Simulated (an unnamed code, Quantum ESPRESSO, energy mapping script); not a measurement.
**CrTe in the zinc-blende structure: exchange couplings from total energies**

How strongly do the moments of CrTe in the zinc-blende structure couple under LDA+U (3.85 eV), QE, GBRV? The plan is to run several orders and fit a Heisenberg model.

Calculated with Quantum ESPRESSO 7.5; LDA with U = 3.85 eV on Cr d, ortho-atomic projectors; plane waves, U on orthogonalised atomic orbitals unless named otherwise, collinear spin, no spin–orbit coupling.

Most raw output is cut from this account.

## (1) Starting point

Symmetry: F-43m, No. 216, cubic system. Conventional cell: a = 6.268 Å, b = 6.268 Å, c = 6.268 Å, α = 90.00°, β = 90.00°, γ = 90.00°. Nearest to Cr lie 4 Te at 2.71 Å. Te has 4 Cr at 2.71 Å nearest. zincblende prototype, lattice guessed from radii. Farther neighbours and most contacts between anions are not listed.

This cell was built for the study (zincblende prototype, lattice guessed from radii), not taken from an experiment; the compound need not form in this structure.

The cell was relaxed beforehand in the unnamed code under PBEsol with U = 3.68 eV on Cr d, ortho-atomic projectors, from parallel moments.

A Hubbard U penalises fractional filling of the shell. It raises the cost of virtual hops to the neighbours, so couplings that rest on such hops usually weaken. These runs use Quantum ESPRESSO.

## (2) Parallel start in cell A (4 atoms)

Each cell gets its own parallel run on the same mesh, so that most of the mesh error cancels in the differences.

The potential files are GBRV's for LDA; pw.x takes the functional from them.

Contents of pw.in:

```
&control
  calculation = 'scf'
  prefix = 'pw'
  outdir = './tmp/'
  pseudo_dir = './pseudo/'
  verbosity = 'low'
/
&system
  ibrav = 0
  nat = 4
  ntyp = 2
  ecutwfc = 45
  ecutrho = 360
  nbnd = 35
  occupations = 'smearing'
  smearing = 'fd'
  degauss = 0.00367493
  nspin = 2
  starting_magnetization(1) = 0.2143
/
&electrons
  conv_thr = 1.0e-08
  electron_maxstep = 120
  mixing_beta = 0.3
  mixing_mode = 'plain'
/
ATOMIC_SPECIES
  Cr 51.9961 Cr.upf
  Te 127.6000 Te.upf
CELL_PARAMETERS angstrom
  0.00000000 -3.13401183 -3.13401183
  -3.13401183 0.00000000 -3.13401183
  3.13401183 3.13401183 -6.26802366
ATOMIC_POSITIONS crystal
  Cr 0.50000000 0.50000000 0.50000000
  Cr 0.00000000 0.00000000 0.00000000
  Te 0.12500000 0.12500000 0.62500000
  Te 0.62500000 0.62500000 0.12500000
K_POINTS automatic
  8 8 8 0 0 0
HUBBARD {ortho-atomic}
U Cr-3d 3.85
```

On the command line:

```
OMP_NUM_THREADS=1 mpirun -n 8 pw.x -nk 8 -in pw.in > pw.out
```

It took 46 s on 8 MPI ranks of Arm Neoverse V2, shared host; peak memory 1.5 GiB.

Spin moment in the sphere by atom:

| atom | spin moment in the sphere (μB) |
| --- | --- |
| Cr1 | 3.87 |
| Cr2 | 3.87 |
| Te3 | -0.25 |
| Te4 | -0.25 |

The run ends ferromagnetic.

## (3) Order 2: compensated +−, cell A of 4 atoms

This order reverses 6 of the 12 neighbours at 4.43 Å and 6 of the 6 neighbours at 6.27 Å, counted for an average magnetic atom.

pw.in: that of step 2 with these lines changed.

```diff
@@ -10,6 +10,6 @@
   nat = 4
-  ntyp = 2
+  ntyp = 3
   ecutwfc = 45
   ecutrho = 360
-  nbnd = 35
+  nbnd = 31
   occupations = 'smearing'
@@ -19,2 +19,3 @@
   starting_magnetization(1) = 0.2143
+  starting_magnetization(2) = -0.2143
 /
@@ -27,3 +28,4 @@
 ATOMIC_SPECIES
-  Cr 51.9961 Cr.upf
+  Cr1 51.9961 Cr.upf
+  Cr2 51.9961 Cr.upf
   Te 127.6000 Te.upf
@@ -34,4 +36,4 @@
 ATOMIC_POSITIONS crystal
-  Cr 0.50000000 0.50000000 0.50000000
-  Cr 0.00000000 0.00000000 0.00000000
+  Cr1 0.50000000 0.50000000 0.50000000
+  Cr2 0.00000000 0.00000000 0.00000000
   Te 0.12500000 0.12500000 0.62500000
@@ -41,2 +43,3 @@
 HUBBARD {ortho-atomic}
-U Cr-3d 3.85
+U Cr1-3d 3.85
+U Cr2-3d 3.85
```

The job ended after 54 s (8 MPI ranks; peak memory 1.5 GiB; 7.1 min of CPU time).

Spin moment in the sphere by atom:

| atom | spin moment in the sphere (μB) |
| --- | --- |
| Cr1 | 3.86 |
| Cr2 | -3.86 |
| Te3 | -0.16 |
| Te4 | 0.16 |

The run ends antiferromagnetic, 202.68 meV a magnetic atom above the parallel order of its cell (energies taken at zero occupation width, not the printed F).

## (4) Run 3 (parallel; cell B, 4 atoms)

The parallel order again, as the reference for this cell.

This run holds the same structure in another cell (c 7.677 → 6.268 Å, α 73.2 → 90.0°, β 73.2 → 90.0°, γ 60.0 → 90.0°).

Contents of pw.in:

```
&control
  calculation = 'scf'
  prefix = 'pw'
  outdir = './tmp/'
  pseudo_dir = './pseudo/'
  verbosity = 'low'
/
&system
  ibrav = 0
  nat = 4
  ntyp = 2
  ecutwfc = 45
  ecutrho = 360
  nbnd = 35
  occupations = 'smearing'
  smearing = 'fd'
  degauss = 0.00367493
  nspin = 2
  starting_magnetization(1) = 0.2143
/
&electrons
  conv_thr = 1.0e-08
  electron_maxstep = 120
  mixing_beta = 0.3
  mixing_mode = 'plain'
/
ATOMIC_SPECIES
  Cr 51.9961 Cr.upf
  Te 127.6000 Te.upf
CELL_PARAMETERS angstrom
  0.00000000 -3.13401183 -3.13401183
  0.00000000 3.13401183 -3.13401183
  6.26802366 0.00000000 0.00000000
ATOMIC_POSITIONS crystal
  Cr 0.50000000 0.50000000 0.50000000
  Cr 0.00000000 0.00000000 0.00000000
  Te 0.00000000 0.50000000 0.75000000
  Te 0.50000000 0.00000000 0.25000000
K_POINTS automatic
  7 7 5 0 0 0
HUBBARD {ortho-atomic}
U Cr-3d 3.85
```

Elapsed: 24 s, on 8 MPI ranks; peak memory 1.2 GiB; 3.2 min of CPU time.

The run ends ferromagnetic. For each magnetic atom its energy differs from the parallel run of the first cell by -0.58 meV, an error that one common reference would have brought in.

## (5) Run 4 (compensated +−; cell B, 4 atoms)

This order reverses 8 of the 12 neighbours at 4.43 Å and 0 of the 6 neighbours at 6.27 Å, counted for an average magnetic atom.

pw.in: that of step 4 with these lines changed.

```diff
@@ -10,6 +10,6 @@
   nat = 4
-  ntyp = 2
+  ntyp = 3
   ecutwfc = 45
   ecutrho = 360
-  nbnd = 35
+  nbnd = 31
   occupations = 'smearing'
@@ -19,2 +19,3 @@
   starting_magnetization(1) = 0.2143
+  starting_magnetization(2) = -0.2143
 /
@@ -27,3 +28,4 @@
 ATOMIC_SPECIES
-  Cr 51.9961 Cr.upf
+  Cr1 51.9961 Cr.upf
+  Cr2 51.9961 Cr.upf
   Te 127.6000 Te.upf
@@ -34,4 +36,4 @@
 ATOMIC_POSITIONS crystal
-  Cr 0.50000000 0.50000000 0.50000000
-  Cr 0.00000000 0.00000000 0.00000000
+  Cr1 0.50000000 0.50000000 0.50000000
+  Cr2 0.00000000 0.00000000 0.00000000
   Te 0.00000000 0.50000000 0.75000000
@@ -41,2 +43,3 @@
 HUBBARD {ortho-atomic}
-U Cr-3d 3.85
+U Cr1-3d 3.85
+U Cr2-3d 3.85
```

Elapsed: 26 s, on 8 MPI ranks; peak memory 1.3 GiB.

The run ends antiferromagnetic, 271.31 meV a magnetic atom above the parallel order of its cell (energies taken at zero occupation width, not the printed F).

## (6) Parallel start in cell C (6 atoms)

Contents of pw.in:

```
&control
  calculation = 'scf'
  prefix = 'pw'
  outdir = './tmp/'
  pseudo_dir = './pseudo/'
  verbosity = 'low'
/
&system
  ibrav = 0
  nat = 6
  ntyp = 2
  ecutwfc = 45
  ecutrho = 360
  nbnd = 50
  occupations = 'smearing'
  smearing = 'fd'
  degauss = 0.00367493
  nspin = 2
  starting_magnetization(1) = 0.2143
/
&electrons
  conv_thr = 1.5e-08
  electron_maxstep = 120
  mixing_beta = 0.3
  mixing_mode = 'plain'
/
ATOMIC_SPECIES
  Cr 51.9961 Cr.upf
  Te 127.6000 Te.upf
CELL_PARAMETERS angstrom
  0.00000000 3.13401183 3.13401183
  -3.13401183 0.00000000 -3.13401183
  -6.26802366 -6.26802366 6.26802366
ATOMIC_POSITIONS crystal
  Cr 0.00000000 0.00000000 0.00000000
  Cr 0.33333333 0.66666667 0.66666667
  Cr 0.66666667 0.33333333 0.33333333
  Te 0.33333333 0.66666667 0.91666667
  Te 0.66666667 0.33333333 0.58333333
  Te 0.00000000 0.00000000 0.25000000
K_POINTS automatic
  8 8 3 0 0 0
HUBBARD {ortho-atomic}
U Cr-3d 3.85
```

The job ended after 55 s (8 MPI ranks; peak memory 1.6 GiB; 7.3 min of CPU time).

The run ends ferromagnetic. For each magnetic atom its energy differs from the parallel run of the first cell by 2.71 meV, an error that one common reference would have brought in.

## (7) Run 6 (uncompensated ++−; cell C, 6 atoms)

This order reverses 4 of the 12 neighbours at 4.43 Å and 4 of the 6 neighbours at 6.27 Å, counted for an average magnetic atom.

pw.in: that of step 6 with these lines changed.

```diff
@@ -10,6 +10,6 @@
   nat = 6
-  ntyp = 2
+  ntyp = 3
   ecutwfc = 45
   ecutrho = 360
-  nbnd = 50
+  nbnd = 47
   occupations = 'smearing'
@@ -19,2 +19,3 @@
   starting_magnetization(1) = 0.2143
+  starting_magnetization(2) = -0.2143
 /
@@ -27,3 +28,4 @@
 ATOMIC_SPECIES
-  Cr 51.9961 Cr.upf
+  Cr1 51.9961 Cr.upf
+  Cr2 51.9961 Cr.upf
   Te 127.6000 Te.upf
@@ -34,5 +36,5 @@
 ATOMIC_POSITIONS crystal
-  Cr 0.00000000 0.00000000 0.00000000
-  Cr 0.33333333 0.66666667 0.66666667
-  Cr 0.66666667 0.33333333 0.33333333
+  Cr1 0.00000000 0.00000000 0.00000000
+  Cr1 0.33333333 0.66666667 0.66666667
+  Cr2 0.66666667 0.33333333 0.33333333
   Te 0.33333333 0.66666667 0.91666667
@@ -43,2 +45,3 @@
 HUBBARD {ortho-atomic}
-U Cr-3d 3.85
+U Cr1-3d 3.85
+U Cr2-3d 3.85
```

Wall time 72 s (8 MPI ranks); peak memory 2 GiB.

The run ends ferrimagnetic, 123.57 meV a magnetic atom above the parallel order of its cell (energies taken at zero occupation width, not the printed F).

## (8) Mapping onto a Heisenberg model

Each energy difference is a sum of couplings weighted by the pairs that the order reverses. A few near shells are fitted to the differences by least squares. Energies are those extrapolated to zero occupation width, not the free energies F.

The orders side by side; each is measured from the parallel order in the same cell and on the same mesh:

| order | atoms | energy (meV a magnetic atom) | moments (μB) | moments kept as typed | opposed neighbours at 4.43, 6.27 Å |
| --- | --- | --- | --- | --- | --- |
| parallel in cell A | 4 | 0.00 | 3.87 | yes | 0, 0 |
| compensated +− in cell A | 4 | 202.68 | 3.86 | yes | 6, 6 |
| parallel in cell B | 4 | 0.00 | 3.87 | yes | 0, 0 |
| compensated +− in cell B | 4 | 271.31 | 3.85 | yes | 8, 0 |
| parallel in cell C | 6 | 0.00 | 3.87 | yes | 0, 0 |
| uncompensated ++− in cell C | 6 | 123.57 | 3.85 to 3.87 | yes | 4, 4 |

Couplings from the energies, with E = −Σ J e·e over ordered pairs:

| pair | distance (Å) | neighbours | J (meV) |
| --- | --- | --- | --- |
| Cr–Cr | 4.43 | 12 | 17.0 |
| Cr–Cr | 6.27 | 6 | -0.511 |

Adding the shell at 7.68 Å gives 20, -0.067 and -1.4 meV and a mean-field temperature of 1571 K, an exact solve that tests nothing.

In mean field these couplings order at 1550 K, at q = 0 (the pattern repeats with the chemical cell).

## (9) Ordering temperature by Monte Carlo

Mean field ignores fluctuations and overstates the ordering temperature, so the model is also sampled. The heat capacity peaks where order sets in.

Classical unit spins with these couplings on 10×10×10 copies of a cell that holds the lowest order (1000 spins), heat-bath sweeps, cooled from random directions, 904 sweeps to settle and 2712 measured at each temperature, averaged over 8 runs.

| T (K) | order along the lowest pattern | net moment | heat capacity (k_B a spin) |
| --- | --- | --- | --- |
| 186 | 0.95 | 0.95 | 1.04 |
| 318 | 0.91 | 0.91 | 1.05 |
| 516 | 0.84 | 0.84 | 1.18 |
| 649 | 0.79 | 0.79 | 1.23 |
| 781 | 0.73 | 0.73 | 1.35 |
| 979 | 0.62 | 0.62 | 1.65 |
| 1111 | 0.50 | 0.50 | 2.01 |
| 1177 | 0.41 | 0.41 | 2.35 |
| 1243 | 0.28 | 0.28 | 2.13 |
| 1375 | 0.13 | 0.13 | 0.73 |
| 1573 | 0.08 | 0.08 | 0.36 |
| 1706 | 0.07 | 0.07 | 0.27 |

The smoothed heat capacity peaks at 1168 K.

## (10) Against another level

The first set of orders, under PBE+U (3.85 eV), QE, GBRV, took 41 min of CPU time summed over its finished orders (seed run apart), these 37 min.

| quantity | this set | first set |
| --- | --- | --- |
| J at 4.43 Å, meV | 17.0 | 18.5 |
| J at 6.27 Å, meV | -0.511 | -0.830 |
| ordering temperature, mean field, K | 1550 | 1678 |
| heat-capacity peak, Monte Carlo, K | 1168 | 1260 |

The coupling that led in the first set goes from 18.5 to 17.0 meV.

## (11) Summary of results

```json
{
  "lowest order tried": "parallel",
  "largest fitted value, Cr–Cr at 4.43 Å": "17.0 meV",
  "ordering temperature, mean field": "1550 K",
  "heat-capacity peak, Monte Carlo": "1168 K"
}
```

What this shows: Of the orders tried, CrTe in the zinc-blende structure prefers parallel moments under LDA+U (3.85 eV), QE, GBRV, and the heat capacity of the fitted model peaks near 1168 K (Monte Carlo, classical spins). The coupling at 4.43 Å is 0.92 times that of the first set, at 0.91 times the CPU time. The largest fitted coupling is the Cr–Cr pair at 4.43 Å, ferromagnetic at 17 meV, across a ligand at about 109°. The orders also reverse pairs at 7.68 and 8.86 Å, which are not fitted, so the fitted values hold their part too. With 3 differences for 2 couplings the fit misses by 8.0 meV at most, a small part of the spread. In the fitted orders moments change by up to 0.48 % against the parallel run of the same cell, so their size stays put. Every order is gapless on its mesh at this level. In a metal exchange reaches farther, and a short model of fixed moments is less apt. Monte Carlo puts the peak at 0.75 of the mean-field temperature, since mean field leaves out fluctuations. In tests on simple cubic and body-centred models such peaks lay 5 to 6 % under the bulk value. The parallel order holds 4 μB a magnetic atom, spin 2; the common factor (S+1)/S would raise the classical 1168 K to 1753 K, a correction that often overshoots. The cell was built from a prototype and relaxed; a distortion that needs a larger cell, or another structure that the compound may prefer, is not captured.

[Logs and program files are shortened in this print: banners, set-up blocks, solver, clock and traceback lines can be left out without a mark of their own.]

[Logs are printed without paths, hosts, clocks, repeated set-up lines and the standing remarks that a program may print on its own settings, such as how far it seeks lower states.]

[Hosts, paths, dates, database ids (printed as entryN), source tags and the programs' standing remarks are cut or masked in the printed files.]

[Where a cell is said to come from a database of computed structures, the database is the Materials Project.]
